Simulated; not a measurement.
# linear Ru chain: one chain at several levels of theory

Wanted: the relaxed geometry and the open channels of the linear Ru chain, by several methods.

Main program and level: unnamed code; DFT PBE, plane waves, PAW; relaxation of a chain's period, in the first sound run; inputs show where later runs differ.

This is a report of a sequence of runs, with most program output left out.

### Step 1. Set-up

The cell holds 1 atom: 1 Ru. Cell: a = 7.500 Å, b = 7.500 Å, c = 2.716 Å, α = 90.0°, β = 90.0°, γ = 90.0°. Vacuum lies along a and b. The structure's axis is c.

### Step 2. The relaxed wire, level PBE, cutoff 420 eV

Band widths follow the bond lengths, so the chain is relaxed first. The atoms and the third cell vector are free; the box across stays fixed as vacuum. Moments are seeded so that a magnetic state can form if it lies lower. A Fermi-Dirac smearing is set since the result may be a metal. The pressure printed is a third of the stress's trace over the whole box, vacuum included; only the stress along the axis is relaxed.

Contents of input.yaml:

```yaml
crystal:
  lattice:
    - [7.5, 0.0, 0.0]
    - [0.0, 7.5, 0.0]
    - [0.0, 0.0, 2.7156]
  atoms:
    - { symbol: Ru, position: [0.5, 0.5, 0.0], spin: 2.0 }
magnetization:
  spin_polarized: true
kpoints:
  mp_grid: { grid: [1, 1, 30] }
scf:
  occupations: { method: fermi_dirac, width: 0.05 }
hamiltonian:
  xc: pbe
relax:
  cell: { fix: [a, b, alpha, beta, gamma] }
  max_steps: 60
```

Started as:

```
dft run input.yaml --threads 4 --pin off --max-ram 8192MiB --backend cpu --events-out ev --progress --plain --runs-dir out
```

It took 11 s on 4 threads of Arm Neoverse V1, shared host; peak memory 0.42 GiB; 39 s of CPU time.

Relaxation path:

| step | energy less that of the first step (eV) | largest force component (eV/Å) | pressure (GPa) | volume (Å³) |
| --- | --- | --- | --- | --- |
| 1 | 0.0000 | 0.0000 | -1.46 | 152.75 |
| 2 | -0.1735 | 0.0000 | -1.63 | 145.31 |
| 3 | -0.4813 | 0.0000 | -2.41 | 137.86 |
| 4 | -0.7537 | 0.0000 | -1.63 | 130.41 |
| 5 | -0.8579 | 0.0000 | 0.13 | 122.97 |
| 6 | -0.8594 | 0.0000 | -0.22 | 124.04 |
| 7 | -0.8597 | 0.0000 | -0.13 | 123.75 |
| 8* | -0.8574 | 0.0000 | -0.13 | 123.75 |

Relaxation steps marked * repeat the geometry before them on a plane-wave basis chosen anew for their cell, so energy and pressure can jump there.

| cell as run | before | after | change |
| --- | --- | --- | --- |
| c (Å) | 2.716 | 2.200 | -19.0 % |

The relaxed structure:

```xyz
1
Lattice="7.5000 0.0000 0.0000 0.0000 7.5000 0.0000 0.0000 0.0000 2.2000" Properties=species:S:1:pos:R:3
Ru    3.7500    3.7500    0.0000
```

This step gave:

```
energy at zero smearing    : -5874.6810 eV
total moment               : 0.9677 μB
absolute moment            : 0.9702 μB
cell length along the wire : 2.200 Å
```

Site moment by atom:

| atom | site moment (μB) |
| --- | --- |
| Ru1 | 0.701 |

The cell's length comes to 2.200 Å with an absolute moment of 0.97 μB a cell. That is -19 % against the start, more than a small adjustment.

The cell shrank by 19.0 % in its periodic edges.

### Step 3. The perfect wire, level PBE, cutoff 420 eV

This step: DFT PBE, plane waves, PAW; channels and complex bands of a perfect chain.

At the relaxed period the Bloch states of the perfect chain are found at each energy: those that move forward count the open channels, and those that decay describe how a disturbance dies away inside the wire itself. An energy step of 0.035 eV is under the 0.039 eV that the program asks for its thermal average at 300 K.

Contents of input.yaml:

```yaml
crystal:
  lattice:
    - [7.5, 0.0, 0.0]
    - [0.0, 7.5, 0.0]
    - [0.0, 0.0, 2.2000479995]
  atoms:
    - { symbol: Ru, position: [0.5, 0.5, 0.0], spin: 0.7 }
magnetization:
  spin_polarized: true
kpoints:
  mp_grid: { grid: [1, 1, 37] }
  band_path: { path: ["Γ", Z], npoints: 60 }
scf:
  occupations: { method: fermi_dirac, width: 0.05 }
hamiltonian:
  xc: pbe
output:
  transmission:
    e_range: [-2, 2]
    de: 0.035
    kmesh: [1, 1]
    reduced_basis: true
    leads: [[0, 0]]
  dos: { projected: true, e_range: [-6, 4] }
  write_potential: true
  write_density: true
  volumetric_format: npy
  elf: true
```

The job ended after 20 s (4 threads; peak memory 0.46 GiB; 68 s of CPU time).

Numbers from this step:

```yaml
energy_at_zero_smearing: -5874.6816 eV
total_moment: 1.063 μB
absolute_moment: 1.064 μB
channels_at_the_energy_nearest_the_fermi_level_spin_up: 4
channels_at_the_energy_nearest_the_fermi_level_spin_down: 6
conductance_of_the_lead_as_this_run_defines_it: 5.000 G₀
band_gap: 0 eV
```

Open channels of the lead against energy, zero at the Fermi level:

| energy (eV) | spin up | spin down |
| --- | --- | --- |
| -2.000 | 3 | 3 |
| -1.790 | 5 | 3 |
| -1.615 | 5 | 3 |
| -1.405 | 6 | 3 |
| -1.195 | 6 | 3 |
| -0.985 | 6 | 6 |
| -0.810 | 6 | 6 |
| -0.600 | 6 | 6 |
| -0.390 | 6 | 6 |
| -0.215 | 4 | 6 |
| -0.005 | 4 | 6 |
| 0.205 | 4 | 6 |
| 0.415 | 4 | 6 |
| 0.590 | 4 | 6 |
| 0.800 | 4 | 4 |
| 1.010 | 4 | 4 |
| 1.185 | 4 | 4 |
| 1.395 | 4 | 4 |
| 1.605 | 3 | 4 |
| 1.815 | 3 | 4 |

Spin up; the slowest values at each energy, most degenerate partners merged, listed up to 1.5 1/Å. Im kz of the slowest decaying states against energy, zero at the Fermi level:

| energy (eV) | decay 1 (Å⁻¹) | decay 2 (Å⁻¹) | decay 3 (Å⁻¹) | decay 4 (Å⁻¹) |
| --- | --- | --- | --- | --- |
| -2.000 | 0.244 | 0.252 | 0.382 | 1.28 |
| -1.790 | 0.290 | 1.26 | 1.32 | 1.45 |
| -1.615 | 0.183 | 1.24 | 1.30 | 1.43 |
| -1.405 | 1.22 | 1.28 | 1.41 | - |
| -1.195 | 1.19 | 1.26 | 1.39 | - |
| -0.985 | 1.17 | 1.23 | 1.37 | - |
| -0.810 | 1.15 | 1.22 | 1.35 | - |
| -0.600 | 1.13 | 1.19 | 1.33 | - |
| -0.390 | 1.10 | 1.17 | 1.31 | 1.49 |
| -0.215 | 0.120 | 0.120 | 1.08 | 1.15 |
| -0.005 | 0.313 | 0.314 | 1.06 | 1.12 |
| 0.205 | 0.416 | 0.417 | 1.03 | 1.10 |
| 0.415 | 0.492 | 0.492 | 1.00 | 1.07 |
| 0.590 | 0.542 | 0.543 | 0.982 | 1.05 |
| 0.800 | 0.593 | 0.594 | 0.954 | 1.02 |
| 1.010 | 0.637 | 0.637 | 0.926 | 0.995 |
| 1.185 | 0.668 | 0.668 | 0.902 | 0.971 |
| 1.395 | 0.701 | 0.702 | 0.873 | 0.942 |
| 1.605 | 0.0733 | 0.731 | 0.731 | 0.844 |
| 1.815 | 0.175 | 0.757 | 0.758 | 0.814 |

Spin down; the slowest values at each energy, most degenerate partners merged, listed up to 1.5 1/Å. Im kz of the slowest decaying states against energy, zero at the Fermi level:

| energy (eV) | decay 1 (Å⁻¹) | decay 2 (Å⁻¹) | decay 3 (Å⁻¹) | decay 4 (Å⁻¹) |
| --- | --- | --- | --- | --- |
| -2.000 | 0.518 | 0.695 | 0.701 | 1.30 |
| -1.790 | 0.454 | 0.622 | 0.629 | 1.28 |
| -1.615 | 0.393 | 0.552 | 0.559 | 1.26 |
| -1.405 | 0.304 | 0.450 | 0.458 | 1.24 |
| -1.195 | 0.175 | 0.309 | 0.319 | 1.21 |
| -0.985 | 1.19 | 1.24 | 1.38 | - |
| -0.810 | 1.17 | 1.22 | 1.37 | - |
| -0.600 | 1.15 | 1.20 | 1.35 | - |
| -0.390 | 1.12 | 1.18 | 1.32 | 1.50 |
| -0.215 | 1.10 | 1.16 | 1.31 | 1.48 |
| -0.005 | 1.08 | 1.13 | 1.28 | 1.46 |
| 0.205 | 1.05 | 1.11 | 1.26 | 1.44 |
| 0.415 | 1.02 | 1.08 | 1.24 | 1.42 |
| 0.590 | 1.00 | 1.06 | 1.22 | 1.41 |
| 0.800 | 0.126 | 0.128 | 0.975 | 1.03 |
| 1.010 | 0.304 | 0.305 | 0.947 | 1.01 |
| 1.185 | 0.388 | 0.389 | 0.924 | 0.983 |
| 1.395 | 0.464 | 0.464 | 0.894 | 0.954 |
| 1.605 | 0.523 | 0.523 | 0.865 | 0.924 |
| 1.815 | 0.572 | 0.572 | 0.834 | 0.893 |

The electronic bands at the labelled points (eV, zero at the Fermi level):

| point | up 7 | up 8 | up 9 | up 10 | down 7 | down 8 | down 9 | down 10 |
| --- | --- | --- | --- | --- | --- | --- | --- | --- |
| Γ | -1.89 | -1.50 | 2.24 | 2.24 | -1.02 | -1.00 | 2.77 | 2.77 |
| halfway | -1.69 | -1.13 | -1.13 | 0.52 | -1.14 | -0.20 | -0.20 | 0.82 |
| Z | -0.25 | -0.25 | 1.56 | 6.31 | 0.76 | 0.76 | 2.28 | 6.44 |

Site moment by atom:

| atom | site moment (μB) |
| --- | --- |
| Ru1 | 0.758 |

Spin density in the ca plane at fractional y = 0.500, with atoms of Ru within 0.2 Å of it.

Ten even steps from '_' (0.00 e/Å³) to '@' (0.63 e/Å³), each cell a mean:
```
________________________
________________________
________________________
________________________
________________________
________________________
________________________
________________________
::....______________....
**==::..__________..::==
@@**::..__________..::**
@@==__________________==
@@++....__________....++
%%**::..__________..::**
--::..______________..::
..______________________
________________________
________________________
________________________
________________________
________________________
________________________
________________________
________________________
```
Columns run along c (2.2 Å), rows up along a (7.5 Å). Atoms in or near the plane, at fractional coordinates: Ru at (0.00, 0.50).

ELF of down spins in the ca plane at fractional y = 0.500, with atoms of Ru within 0.2 Å of it. It is the smooth field of the valence electrons, not physical close to the nuclei.

Values, 24 rows by 12 columns, each cell a mean:
```
0.03 0.03 0.03 0.03 0.02 0.02 0.02 0.02 0.02 0.03 0.03 0.03
0.05 0.05 0.05 0.04 0.04 0.04 0.04 0.04 0.04 0.04 0.05 0.05
0.08 0.07 0.07 0.07 0.07 0.08 0.08 0.08 0.07 0.07 0.07 0.07
0.10 0.10 0.11 0.12 0.12 0.13 0.13 0.13 0.12 0.12 0.11 0.10
0.13 0.13 0.14 0.16 0.18 0.20 0.20 0.20 0.18 0.16 0.14 0.13
0.14 0.15 0.17 0.20 0.24 0.27 0.29 0.27 0.24 0.20 0.17 0.15
0.14 0.15 0.17 0.21 0.27 0.33 0.35 0.33 0.27 0.21 0.17 0.15
0.14 0.15 0.16 0.20 0.26 0.34 0.37 0.34 0.26 0.20 0.16 0.15
0.28 0.27 0.24 0.23 0.25 0.32 0.35 0.32 0.25 0.23 0.24 0.27
0.60 0.59 0.52 0.41 0.31 0.29 0.32 0.29 0.31 0.41 0.52 0.59
0.57 0.62 0.66 0.61 0.45 0.31 0.28 0.31 0.45 0.61 0.66 0.62
0.22 0.37 0.60 0.65 0.53 0.34 0.27 0.34 0.53 0.65 0.60 0.37
0.46 0.54 0.65 0.64 0.49 0.32 0.27 0.32 0.49 0.64 0.65 0.54
0.66 0.65 0.61 0.51 0.36 0.30 0.30 0.30 0.36 0.51 0.61 0.65
0.39 0.37 0.32 0.27 0.26 0.31 0.34 0.31 0.26 0.27 0.32 0.37
0.17 0.17 0.17 0.20 0.26 0.33 0.37 0.33 0.26 0.20 0.17 0.17
0.13 0.14 0.16 0.21 0.27 0.34 0.37 0.34 0.27 0.21 0.16 0.14
0.14 0.15 0.17 0.21 0.25 0.29 0.31 0.29 0.25 0.21 0.17 0.15
0.14 0.14 0.15 0.18 0.21 0.23 0.24 0.23 0.21 0.18 0.15 0.14
0.11 0.11 0.12 0.13 0.14 0.15 0.15 0.15 0.14 0.13 0.12 0.11
0.08 0.08 0.09 0.09 0.09 0.09 0.09 0.09 0.09 0.09 0.09 0.08
0.06 0.06 0.06 0.05 0.05 0.05 0.05 0.05 0.05 0.05 0.06 0.06
0.04 0.04 0.03 0.03 0.03 0.03 0.02 0.03 0.03 0.03 0.03 0.04
0.03 0.03 0.02 0.02 0.02 0.02 0.02 0.02 0.02 0.02 0.02 0.03
```
Columns run along c (2.2 Å), rows up along a (7.5 Å). Atoms in or near the plane, at fractional coordinates: Ru at (0.00, 0.50).

Valence density in the ca plane at fractional y = 0.500, with atoms of Ru within 0.2 Å of it. It is the smooth field of the valence electrons, not physical close to the nuclei.

Values in e/Å³, 24 rows by 12 columns, each cell a mean:
```
 0  0  0  0  0  0  0  0  0  0  0  0
 0  0  0  0  0  0  0  0  0  0  0  0
 0  0  0  0  0  0  0  0  0  0  0  0
 0  0  0  0  0  0  0  0  0  0  0  0
 0  0  0  0  0  0  0  0  0  0  0  0
 0  0  0  0  0  0  0  0  0  0  0  0
 0  0  0  0  0  0  0  0  0  0  0  0
 0  0  0  0  0  0  0  0  0  0  0  0
 1  1  1  0  0  0  0  0  0  0  1  1
 4  3  2  1  1  0  0  0  1  1  2  3
 8  8  6  4  2  1  1  1  2  4  6  8
10 10  8  5  3  1  1  1  3  5  8 10
 9  9  7  4  2  1  1  1  2  4  7  9
 6  5  4  2  1  1  1  1  1  2  4  5
 1  1  1  1  0  0  0  0  0  1  1  1
 0  0  0  0  0  0  0  0  0  0  0  0
 0  0  0  0  0  0  0  0  0  0  0  0
 0  0  0  0  0  0  0  0  0  0  0  0
 0  0  0  0  0  0  0  0  0  0  0  0
 0  0  0  0  0  0  0  0  0  0  0  0
 0  0  0  0  0  0  0  0  0  0  0  0
 0  0  0  0  0  0  0  0  0  0  0  0
 0  0  0  0  0  0  0  0  0  0  0  0
 0  0  0  0  0  0  0  0  0  0  0  0
```
Columns run along c (2.2 Å), rows up along a (7.5 Å). Atoms in or near the plane, at fractional coordinates: Ru at (0.00, 0.50).

By hand: the program gives 6.8873 × 10^14 S/m² over the cell's cross-section of 56.25 Å² = 5.625 × 10^-19 m², so one cell conducts 3.874 × 10^-4 S. Divided by G0 = 2e²/h = 7.748 × 10^-5 S this is 5.00 G0, a resistance of 2.58 kΩ.

At the computed energy nearest the Fermi level there are 4 spin-up and 6 spin-down channels, and the thermal average gives 5.00 G₀.

### Step 4. Relaxation of atoms and period

This step: DFT PBEsol, plane waves, PAW; relaxation of a chain's period.

The relaxation is repeated under another functional. PBEsol weakens PBE's gradient terms and usually lands between LDA and PBE.

input.yaml, the sections that differ from step 3:

```yaml
crystal:
  lattice:
    - [7.5, 0.0, 0.0]
    - [0.0, 7.5, 0.0]
    - [0.0, 0.0, 2.7156]
  atoms:
    - { symbol: Ru, position: [0.5, 0.5, 0.0], spin: 2.0 }
kpoints:
  mp_grid: { grid: [1, 1, 30] }
hamiltonian:
  xc: pbesol
relax:
  cell: { fix: [a, b, alpha, beta, gamma] }
  max_steps: 60
# magnetization, scf: as in step 3
# output: removed
```

The job ended after 11 s (4 threads; peak memory 0.42 GiB).

Step by step:

| step | energy less that of the first step (eV) | largest force component (eV/Å) | pressure (GPa) | volume (Å³) |
| --- | --- | --- | --- | --- |
| 1 | 0.0000 | 0.0000 | -1.68 | 152.75 |
| 2 | -0.2285 | 0.0000 | -2.28 | 145.31 |
| 3 | -0.5962 | 0.0000 | -2.78 | 137.86 |
| 4 | -0.9255 | 0.0000 | -2.05 | 130.41 |
| 5 | -1.0964 | 0.0000 | -0.39 | 122.97 |
| 6 | -1.0980 | 0.0000 | 0.03 | 121.74 |
| 7 | -1.0986 | 0.0000 | -0.11 | 122.14 |
| 8* | -1.0969 | 0.0000 | -0.11 | 122.14 |

Relaxation steps marked * repeat the geometry before them on a plane-wave basis chosen anew for their cell, so energy and pressure can jump there.

| cell as run | before | after | change |
| --- | --- | --- | --- |
| c (Å) | 2.716 | 2.171 | -20.0 % |

The relaxed structure:

```xyz
1
Lattice="7.5000 0.0000 0.0000 0.0000 7.5000 0.0000 0.0000 0.0000 2.1714" Properties=species:S:1:pos:R:3
Ru    3.7500    3.7500    0.0000
```

The cell's length comes to 2.171 Å, -1.3 % against the first run, with an absolute moment of 0.91 μB a cell. That is -20 % against the start, more than a small adjustment.

The cell shrank by 20.0 % in its periodic edges.

### Step 5. Bands of the perfect wire, level PBEsol, cutoff 420 eV

This step: DFT PBEsol, plane waves, PAW; channels and complex bands of a perfect chain.

The channels are counted again under PBEsol, at the period that it gave.

input.yaml, the sections that differ from step 4:

```yaml
crystal:
  lattice:
    - [7.5, 0.0, 0.0]
    - [0.0, 7.5, 0.0]
    - [0.0, 0.0, 2.1713728289]
  atoms:
    - { symbol: Ru, position: [0.5, 0.5, 0.0], spin: 0.65 }
kpoints:
  mp_grid: { grid: [1, 1, 37] }
  band_path: { path: ["Γ", Z], npoints: 60 }
output:
  transmission:
    e_range: [-2, 2]
    de: 0.035
    kmesh: [1, 1]
    reduced_basis: true
    leads: [[0, 0]]
  dos: { projected: true, e_range: [-6, 4] }
# magnetization, scf, hamiltonian: as in step 4
# relax: removed
```

Run time: 21 s. Hardware: 4 threads; peak memory 0.46 GiB; 72 s of CPU time.

At the computed energy nearest the Fermi level there are 4 spin-up and 6 spin-down channels, and the thermal average gives 5.00 G₀.

### Step 6. Relaxation of atoms and period

This step: DFT LDA, plane waves, PAW; relaxation of a chain's period.

The relaxation is repeated under another functional. LDA has no gradient terms and tends to overbind, so it marks the short end of the likely bond lengths.

input.yaml, the sections that differ from step 5:

```yaml
crystal:
  lattice:
    - [7.5, 0.0, 0.0]
    - [0.0, 7.5, 0.0]
    - [0.0, 0.0, 2.7156]
  atoms:
    - { symbol: Ru, position: [0.5, 0.5, 0.0], spin: 2.0 }
kpoints:
  mp_grid: { grid: [1, 1, 30] }
hamiltonian:
  xc: lda
relax:
  cell: { fix: [a, b, alpha, beta, gamma] }
  max_steps: 60
# magnetization, scf: as in step 5
# output: removed
```

Wall time 11 s (4 threads); peak memory 0.39 GiB; 41 s of CPU time.

The steps of the relaxation:

| step | energy less that of the first step (eV) | largest force component (eV/Å) | pressure (GPa) | volume (Å³) |
| --- | --- | --- | --- | --- |
| 1 | 0.0000 | 0.0000 | -2.05 | 152.75 |
| 2 | -0.3487 | 0.0000 | -3.27 | 145.31 |
| 3 | -0.7865 | 0.0000 | -3.15 | 137.86 |
| 4 | -1.1638 | 0.0000 | -2.45 | 130.47 |
| 5 | -1.3987 | 0.0000 | -1.12 | 123.02 |
| 6 | -1.4111 | 0.0000 | 0.71 | 118.44 |
| 7 | -1.4250 | 0.0000 | -0.22 | 120.53 |
| 8 | -1.4252 | 0.0000 | -0.12 | 120.29 |
| 9* | -1.4245 | 0.0000 | -0.12 | 120.29 |

Relaxation steps marked * repeat the geometry before them on a plane-wave basis chosen anew for their cell, so energy and pressure can jump there.

| cell as run | before | after | change |
| --- | --- | --- | --- |
| c (Å) | 2.716 | 2.138 | -21.3 % |

The relaxed structure:

```xyz
1
Lattice="7.5000 0.0000 0.0000 0.0000 7.5000 0.0000 0.0000 0.0000 2.1385" Properties=species:S:1:pos:R:3
Ru    3.7500    3.7500    0.0000
```

The cell's length comes to 2.138 Å, -2.8 % against the first run, with no moment. That is -21 % against the start, more than a small adjustment.

The cell shrank by 21.3 % in its periodic edges.

### Step 7. The perfect wire, level LDA, cutoff 420 eV

This step: DFT LDA, plane waves, PAW; channels and complex bands of a perfect chain.

The channels are counted again under LDA, at the period that it gave.

Contents of input.yaml:

```yaml
crystal:
  lattice:
    - [7.5, 0.0, 0.0]
    - [0.0, 7.5, 0.0]
    - [0.0, 0.0, 2.1384728365]
  atoms:
    - { symbol: Ru, position: [0.5, 0.5, 0.0] }
kpoints:
  mp_grid: { grid: [1, 1, 38] }
  band_path: { path: ["Γ", Z], npoints: 60 }
scf:
  occupations: { method: fermi_dirac, width: 0.05 }
hamiltonian:
  xc: lda
output:
  transmission:
    e_range: [-2, 2]
    de: 0.035
    kmesh: [1, 1]
    reduced_basis: true
    leads: [[0, 0]]
  dos: { projected: true, e_range: [-6, 4] }
```

Run time: 8.9 s. Hardware: 4 threads; peak memory 0.43 GiB.

At the computed energy nearest the Fermi level there are 6 channels a spin, and the thermal average gives 6.00 G₀.

### Step 8. The relaxed wire, cutoff 500 eV

This step: DFT r2SCAN, plane waves, PAW; relaxation of a chain's period.

The relaxation is repeated under another functional. r2SCAN also reads the kinetic-energy density; it often gives larger moments and wider gaps than PBE, at a higher cost. Against the first PBE run of this kind, the cutoff is 500 eV against 420.

Contents of input.yaml:

```yaml
crystal:
  lattice:
    - [7.5, 0.0, 0.0]
    - [0.0, 7.5, 0.0]
    - [0.0, 0.0, 2.7156]
  atoms:
    - { symbol: Ru, position: [0.5, 0.5, 0.0], spin: 2.0 }
magnetization:
  spin_polarized: true
kpoints:
  mp_grid: { grid: [1, 1, 30] }
scf:
  occupations: { method: fermi_dirac, width: 0.05 }
hamiltonian:
  xc: r2scan
relax:
  cell: { fix: [a, b, alpha, beta, gamma] }
  max_steps: 60
```

It took 45 s on 4 threads; peak memory 0.74 GiB.

Relaxation path:

| step | energy less that of the first step (eV) | largest force component (eV/Å) | pressure (GPa) | volume (Å³) |
| --- | --- | --- | --- | --- |
| 1 | 0.0000 | 0.0000 | -1.39 | 152.75 |
| 2 | -0.1582 | 0.0000 | -1.11 | 145.38 |
| 3 | -0.2679 | 0.0000 | -1.27 | 137.94 |
| 4 | -0.4232 | 0.0000 | -1.00 | 130.49 |
| 5 | -0.5458 | 0.0000 | -0.26 | 123.04 |
| 6 | -0.5434 | 0.0000 | 0.22 | 121.66 |
| 7 | -0.5464 | 0.0000 | -0.13 | 122.66 |
| 8* | -0.5450 | 0.0000 | -0.14 | 122.66 |

Relaxation steps marked * repeat the geometry before them on a plane-wave basis chosen anew for their cell, so energy and pressure can jump there. Relaxation step 6 was tried and not accepted.

| cell as run | before | after | change |
| --- | --- | --- | --- |
| c (Å) | 2.716 | 2.181 | -19.7 % |

Final coordinates:

```cif
data_structure
_symmetry_space_group_name_H-M 'P 1'
_symmetry_Int_Tables_number 1
_cell_length_a 7.5000
_cell_length_b 7.5000
_cell_length_c 2.1806
_cell_angle_alpha 90.000
_cell_angle_beta 90.000
_cell_angle_gamma 90.000
_cell_volume 122.66
loop_
_atom_site_label
_atom_site_type_symbol
_atom_site_fract_x
_atom_site_fract_y
_atom_site_fract_z
_atom_site_occupancy
Ru1 Ru 0.50000 0.50000 0.00000 1
```

The cell's length comes to 2.181 Å, -0.9 % against the first run, with an absolute moment of 1.12 μB a cell. That is -20 % against the start, more than a small adjustment.

The cell shrank by 19.7 % in its periodic edges.

[end of part 1 of 2]

[Logs are printed without paths, hosts, clocks, repeated set-up lines and the standing remarks that a program may print on its own settings, such as how far it seeks lower states.]

[Hosts, paths, dates, database ids (printed as entryN), source tags and the programs' standing remarks are cut or masked in the printed files.]
